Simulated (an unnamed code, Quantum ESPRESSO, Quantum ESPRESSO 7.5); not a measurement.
## honeycomb SnS, 1 layer against a metal electrode

Wanted: the capacitance of honeycomb SnS, 1 layer by the effective screening medium.

Main program and level: Quantum ESPRESSO 7.5; plane-wave DFT, LDA, GBRV ultrasoft pseudopotentials (geometry by the unnamed code with PAW datasets; geometry under PBE).

## (1) Set-up

The cell holds 2 atoms: 1 S and 1 Sn. Cell: a = 3.750 Å, b = 3.750 Å, c = 17.460 Å, α = 90.0°, β = 90.0°, γ = 120.0°. It derives from SnS. Vacuum lies along c.

This sheet is a model structure: its symmetry is held, and its stability is not tested here.

## (2) Relaxation with the unnamed code

The geometry comes first, from a plane-wave PAW code, so that the later runs on this slab share one structure.

input.yaml

```yaml
crystal:
  lattice:
    - [3.75, 0.0, 0.0]
    - [-1.875, 3.2475952642, 0.0]
    - [0.0, 0.0, 17.46]
  atoms:
    - { symbol: S, position: [0.6666666667, 0.3333333333, 0.4581901489] }
    - { symbol: Sn, position: [0.3333333333, 0.6666666667, 0.5418098511] }
kpoints:
  mp_grid: { grid: [12, 12, 1] }
hamiltonian:
  xc: pbe
scf:
  occupations: { method: fermi_dirac, width: 0.05 }
  convergence: { dr2_threshold: 1.0e-08 }
efield:
  axis: 3
  dipole_correction: true
  ramp_position: 0.97
  ramp_width: 0.04
relax:
  f_tol: 0.01
  cell: { fix: [c, alpha, beta] }
output:
  write_potential: true
  write_density: true
  volumetric_format: npy
```

Command:

```
> dft run input.yaml --threads 4 --pin off --max-ram 8192MiB --backend cpu --events-out ev --progress --plain --runs-dir out
```

Numbers of over 12 decimals in the logs are rounded to 6 here.

Output:

```text
Warning: relax.cell: scf.convergence.dr2_threshold = 1e-8 eV is looser than the 2e-10 eV advised for a relaxation that steers and ends on the stress (1e-10 eV for each atom of the cell: 2). What an SCF threshold leaves in a stress goes as its square root, and in the free energy as the threshold itself, and one threshold admits the most on a small cell: [figures from the program's tests cut] Set scf.convergence.dr2_threshold to 2e-10 eV or tighter. The threshold is an SCF's pass mark: one that does not reach it within its budget of iterations ends unconverged, or closes short of it on a stop that the run arms, and scf.convergence.dr2_threshold's page says what that costs each kind of run
Engine: dft, aarch64-unknown-linux-gnu
Pseudopotentials: kind: paw
Pseudopotential: S, paw, valence charge 6, recommended cutoff 420 eV (normal), S.paw
Pseudopotential: Sn, paw, valence charge 14, recommended cutoff 420 eV (normal), Sn.paw
Functional definition: PBE
  parameter kappa = 0.804
  parameter beta = 0.066725
  exchange = pbe_x(kappa = kappa, mu = beta*pi^2/3)
  correlation = pbe_c(beta = beta)
Crystal: 2 atoms, lattice volume = 212.636 Å³
Basis set: ecut = 420 eV, 4175 PW (Γ), exchange–correlation on 54×54×240 points (8 copies of the dense FFT grid, shifted against one another)
Bands: 14, of which v1, the nominal top of the filled ones, is band 10 counted from 1 (9 counted from 0)
Symmetry: 6 space group operations
Space group: P3m1 (ITA 156), of the structure as read, at distance tolerance 6.0e-5 Å
k-points: 19 of 144 (time reversal used)
Non-local potential: S, projectors of the file, l = 0: 2, l = 1: 2, l = 2: 2
Non-local potential: Sn, projectors of the file, l = 0: 2, l = 1: 2, l = 2: 2, l = 3: 2
PAW form: soft (Blöchl's): semilocal exchange-correlation on the pseudo side does not see the compensation charge
PAW one-centre angular grid: S, 110 points (default); XC on 64 Gauss nodes
PAW one-centre angular grid: Sn, 590 points (default); XC on 64 Gauss nodes
Initial density: superposition of atomic densities (neutral atoms: chi_scale 0, normalization atom), corrected by the library's trained network
Initial wavefunctions: pseudopotential atomic-orbital guess
Functional: x = pbe(κ = 0.804, μ = 0.219515), c = pbe(β = 0.066725)
SCF iter   1: F=—  HF=-6926.947669 eV  |F-HF|=—  |Δ(HF+E_count)|=         —  Δρ=1.85e-3  dr2=4.08e-2  ethr=1.77e-3  p=0.109 e·Å  D=9.27e-2 V/Å  ΔV_dip=-1.62 eV  dr2_dipole=1.01e-2  V_vac-E_F(+/−)=3.85/5.47 eV  ⟨swp⟩=7.4  Hψ=1913  notcnv=0
efield: sawtooth ramp at fractional position 0.9700 (set: `efield.ramp_position`, or a place that a band, a saddle search or an elastic batch's reference lends), width 0.0400; the density the first Hamiltonian is built on has a dipole p = 0.109 e·Å; the dipole correction subtracts the counter field D = 9.27e-2 V/Å, which shifts the + side's vacuum level by -1.62 eV against the − side's; the planar-averaged density in the ramp window peaks in size at 9.0e-6 e/Å³
preconditioner: auto → none  [insulator: Δε(μ)=2.328 eV  Ē_g=9.113 eV  σ=0.050 eV  W_gap=1.00  n_scr=10 (ndim 8)  ℏωp=8.1 eV  f_vac=0.683  D(μ)=0.00/eV (n_scr^D=0)  ε∞_Penn≈1.8]
SCF iter   2: F=—  HF=-6926.981441 eV  |F-HF|=—  |Δ(HF+E_count)|=   3.38e-2  Δρ=4.05e-3  dr2=2.41e-1  ethr=2.04e-4  p=0.032 e·Å  D=2.72e-2 V/Å  ΔV_dip=-0.48 eV  dr2_dipole=5.26e-2  V_vac-E_F(+/−)=4.61/5.09 eV  ⟨swp⟩=3.1  Hψ=748  notcnv=0  recentre
SCF iter   3: F=—  HF=-6926.941640 eV  |F-HF|=—  |Δ(HF+E_count)|=   3.98e-2  Δρ=6.25e-4  dr2=1.99e-3  ethr=2.04e-4  p=0.089 e·Å  D=7.57e-2 V/Å  ΔV_dip=-1.32 eV  dr2_dipole=5.12e-4  V_vac-E_F(+/−)=4.12/5.44 eV  ⟨swp⟩=4.5  Hψ=615  notcnv=0
SCF iter   4: F=—  HF=-6926.941907 eV  |F-HF|=—  |Δ(HF+E_count)|=   2.67e-4  Δρ=2.44e-4  dr2=1.76e-4  ethr=9.95e-6  p=0.081 e·Å  D=6.87e-2 V/Å  ΔV_dip=-1.20 eV  dr2_dipole=3.25e-5  V_vac-E_F(+/−)=4.26/5.45 eV  ⟨swp⟩=2.3  Hψ=414  notcnv=0
SCF iter   5: F=—  HF=-6926.942287 eV  |F-HF|=—  |Δ(HF+E_count)|=   3.80e-4  Δρ=9.31e-5  dr2=1.76e-5  ethr=8.82e-7  p=0.078 e·Å  D=6.63e-2 V/Å  ΔV_dip=-1.16 eV  dr2_dipole=3.75e-8  V_vac-E_F(+/−)=4.31/5.46 eV  ⟨swp⟩=2.3  Hψ=426  notcnv=0
SCF iter   6: F=—  HF=-6926.942458 eV  |F-HF|=—  |Δ(HF+E_count)|=   1.71e-4  Δρ=1.61e-5  dr2=7.74e-7  ethr=8.80e-8  p=0.078 e·Å  D=6.60e-2 V/Å  ΔV_dip=-1.15 eV  dr2_dipole=8.90e-10  V_vac-E_F(+/−)=4.32/5.47 eV  ⟨swp⟩=3.7  Hψ=615  notcnv=0
SCF iter   7: F=—  HF=-6926.942469 eV  |F-HF|=—  |Δ(HF+E_count)|=   1.11e-5  Δρ=5.21e-6  dr2=8.50e-8  ethr=3.87e-9  p=0.078 e·Å  D=6.60e-2 V/Å  ΔV_dip=-1.15 eV  dr2_dipole=6.03e-9  V_vac-E_F(+/−)=4.32/5.47 eV  ⟨swp⟩=3.0  Hψ=532  notcnv=0
SCF iter   8: F=-6926.942469 eV  HF=-6926.942469 eV  |F-HF|=1.04e-8  |Δ(HF+E_count)|=   2.73e-8  Δρ=1.34e-6  dr2=9.11e-9  ethr=5.00e-11  p=0.078 e·Å  D=6.60e-2 V/Å  ΔV_dip=-1.15 eV  dr2_dipole=1.52e-9  V_vac-E_F(+/−)=4.32/5.47 eV  ⟨swp⟩=9.4  Hψ=1656  notcnv=0
SCF 1 converged in 8 iterations: F = -6926.942469 eV  dr2 = 9.11e-9
  greatest PAW one-centre occupation: 0.991 electrons in one spin orbital (limit 2), on the Sn atom at site 1 (counted from 0), in its partial waves of l = 2
relax step   1: F+E_penalty+E_count = -6926.94246896 eV  Δ(F+E_penalty+E_count) = +0.000e0 eV  max|allowed force component| = 4.846e-3 eV/Å  Δτ_max = 0.0000 Å  P = +0.031 GPa  Ω = 212.636 Å³  fix = [c, alpha, beta]  reactions: c -0.005 GPa  (8 SCF iters, accepted)
Initial density: handed on by an earlier stage of this run
Initial wavefunctions: pseudopotential atomic-orbital guess (no wavefunctions were taken with the density)
iter 1 solved again at ethr=2.07e-6 eV; its pass at ethr=3.10e-3 eV (dr2=4.14e-4 eV) is discarded
SCF iter   1: F=—  HF=-6926.942442 eV  |F-HF|=—  |Δ(HF+E_count)|=         —  Δρ=3.36e-6  dr2=2.05e-8  ethr=2.07e-6  p=0.078 e·Å  D=6.60e-2 V/Å  ΔV_dip=-1.15 eV  dr2_dipole=1.07e-9  V_vac-E_F(+/−)=4.32/5.47 eV  ⟨swp⟩=3.1  Hψ=2598  notcnv=0
efield: sawtooth ramp at fractional position 0.9700 (set: `efield.ramp_position`, or a place that a band, a saddle search or an elastic batch's reference lends), width 0.0400; the density the first Hamiltonian is built on has a dipole p = 0.078 e·Å; the dipole correction subtracts the counter field D = 6.60e-2 V/Å, which shifts the + side's vacuum level by -1.15 eV against the − side's; the planar-averaged density in the ramp window peaks in size at 1.2e-7 e/Å³
eigensolver tolerance schedule: the retry pair's looser diagonalisation over-reported the residual by 20178.88 of it (diagonalisation noise at an unbounded share of the residual, at the tolerance the schedule requests for it); recorded, not acted on — ethr = c·dr2/N_el stays at c = 1.0e-1
preconditioner: auto → none  [insulator: Δε(μ)=2.328 eV  Ē_g=9.184 eV  σ=0.050 eV  W_gap=1.00  n_scr=10 (ndim 8)  ℏωp=8.1 eV  f_vac=0.682  D(μ)=0.00/eV (n_scr^D=0)  ε∞_Penn≈1.8]
SCF iter   2: F=—  HF=-6926.942469 eV  |F-HF|=—  |Δ(HF+E_count)|=   2.74e-5  Δρ=2.73e-6  dr2=3.98e-8  ethr=1.03e-10  p=0.078 e·Å  D=6.61e-2 V/Å  ΔV_dip=-1.15 eV  dr2_dipole=6.27e-9  V_vac-E_F(+/−)=4.32/5.47 eV  ⟨swp⟩=4.0  Hψ=696  notcnv=0
SCF iter   3: F=—  HF=-6926.942469 eV  |F-HF|=—  |Δ(HF+E_count)|=   2.84e-9  Δρ=1.56e-6  dr2=1.87e-8  ethr=1.03e-10  p=0.078 e·Å  D=6.60e-2 V/Å  ΔV_dip=-1.15 eV  dr2_dipole=4.32e-9  V_vac-E_F(+/−)=4.32/5.47 eV  ⟨swp⟩=3.0  Hψ=455  notcnv=0
SCF iter   4: F=-6926.942469 eV  HF=-6926.942469 eV  |F-HF|=2.23e-9  |Δ(HF+E_count)|=   2.70e-9  Δρ=9.25e-7  dr2=1.38e-9  ethr=5.00e-11  p=0.078 e·Å  D=6.61e-2 V/Å  ΔV_dip=-1.15 eV  dr2_dipole=1.16e-10  V_vac-E_F(+/−)=4.32/5.47 eV  ⟨swp⟩=8.6  Hψ=1839  notcnv=0
SCF 2 converged in 4 iterations: F = -6926.942469 eV  dr2 = 1.38e-9
relax step   2: F+E_penalty+E_count = -6926.94246897 eV  Δ(F+E_penalty+E_count) = -6.905e-9 eV  max|allowed force component| = 4.896e-3 eV/Å  Δτ_max = 0.0000 Å  P = +0.031 GPa  Ω = 212.636 Å³  fix = [c, alpha, beta]  reactions: c -0.006 GPa  stress off target by 4.94e-2 GPa on what of the cell is left free  SCF on the basis re-selected at this cell (its energy is not comparable with the rows above)  (4 SCF iters)
basis re-selected at this cell: Δ(F+E_penalty+E_count) = -6.905e-9 eV, ΔP = -0.000 GPa vs the last step (what re-selecting the basis moved, of the pressure what is left beyond the Pulay correction that the steps carried, after the strain that the cell walked since its last selection, with what the two solves' SCF thresholds leave and, on support functions, any second-order correction that the steps lacked; it is no m [...]
SCF converged after 4 iterations
Free energy (F): -6926.942469 eV
Harris-Foulkes:  -6926.942469 eV  (|F-HF|=2.23e-9)
Internal energy: -6926.942469 eV  (E = F + TS)
E sigma→0 (E₀):  -6926.942469 eV
Fermi energy:    -1.856747 eV
Dipole field:    D = 0.066065 V/Å  (p = 0.077633 e·Å, saw-weighted, corrected)
Work function:   Φ+ = 4.3212 eV   Φ− = 5.4747 eV
Levels:          The Fermi level and band energies are counted from a zero that moves with the ramp; work functions are not
--- Per-component energies (eV) ---
  E_band       = -306.929064
  E_kinetic    = 291.137819
  E_local      = -7068.876021  (includes V_loc(G=0)·N_el)
  E_nonlocal   = -3.755284
  E_hartree    = 3507.640670
  E_xc         = -478.972925
  E_vxc        = -182.225532  (∫ρ·V_xc dr)
  E_paw        = -4735.173920  (= ΣΔE_a)
  E_vpaw       = -357.879038  (= ΣTr[D̂ρ^β])
  E_aug_tail   = 0.000001  (compensation charges beyond the density's cutoff)
  E_efield     = 0.002564  (sawtooth field / dipole correction)
  E_vefield    = -0.611387  (∫n·V_field dr)
  E_ewald      = 1561.054625
  E_smearing   = -0.000000  (= −TS)
  E_closure    = -0.000000  (closes the sum)
  Σ components = -6926.942469   (vs F -6926.942469, Δ=0.00e0)
--- Forces (eV/Å), atoms counted from 1 ---
  atom   1  S      0.00000000     0.00000000     0.00489381
  atom   2  Sn     0.00000000    -0.00000000    -0.00489820
  max |Σ_I F_I| component: 4.39e-6 eV/Å
--- Stress (GPa, compression-positive) ---
        0.049449      -0.000000       0.000000
       -0.000000       0.049449       0.000000
        0.000000       0.000000      -0.005530
  P = ⅓ Tr σ = 0.0311 GPa (0.311 kbar)
--- Band table (eV; the first three rows and the last of 19) ---
  k-point 0: bands = [... 6 lower, -8.6148, -3.5361, -3.5361, -3.3200, -0.2991, 2.2020, 2.4011, 2.4011]
  k-point 1: bands = [... 6 lower, -8.5853, -3.9625, -3.6221, -3.2486, 0.0221, 2.0124, 2.3269, 2.4608]
  k-point 2: bands = [... 6 lower, -8.5254, -4.7563, -3.8413, -3.1475, 0.3599, 1.4889, 2.5624, 2.6721]
  k-point 18: bands = [... 6 lower, -9.0042, -6.3470, -4.9892, -3.4263, -0.5583, 1.1515, 2.5984, 5.4131]
--- Relaxed structure (1 steps of the walk, 1 accepted, 1 SCFs on fresh bases) ---
  F+E_penalty+E_count = -6926.94246897 eV   max|allowed force component| = 4.896e-3 eV/Å   (the final SCF, on the basis selected at the relaxed cell)
  cell:  # Å, volume = 212.6363 Å³
    - [3.750000, 0.0, 0.0]
    - [-1.875000, 3.247595, 0.0]
    - [0.0, 0.0, 17.46]
  atoms:
    - { symbol: S, position: [0.666667, 0.333333, 0.4581901489] }
    - { symbol: Sn, position: [0.333333, 0.666667, 0.5418098511] }
```

Elapsed: 3.7 s, on 4 threads of Arm Neoverse V1, shared host; peak memory 0.47 GiB; 14 s of CPU time.

Little changed from the start: no atom moved by 0.005 Å and no cell edge by 0.1 %.

Read from the output:

```
free energy                                                      : -6926.9425 eV
Fermi energy                                                     : -1.857 eV
gap by band count                                                : 2.328 eV
symmetry operations                                              : 6
dipole along the normal                                          : 0.07763 e·Å
vacuum level at the upper face over a Fermi level inside the gap : 4.321 eV
vacuum level at the lower face over a Fermi level inside the gap : 5.475 eV
```

(Part 1 of 5 ends here.)

[Logs are printed without paths, hosts, clocks, repeated set-up lines and the standing remarks that a program may print on its own settings, such as how far it seeks lower states.]

[Hosts, paths, dates, database ids (printed as entryN), source tags and the programs' standing remarks are cut or masked in the printed files.]

[Maps of the electrostatic potential energy from the unnamed code leave out the sawtooth potential of an applied field or a dipole correction, so their vacuum need not be flat; planar profiles and work functions include it.]
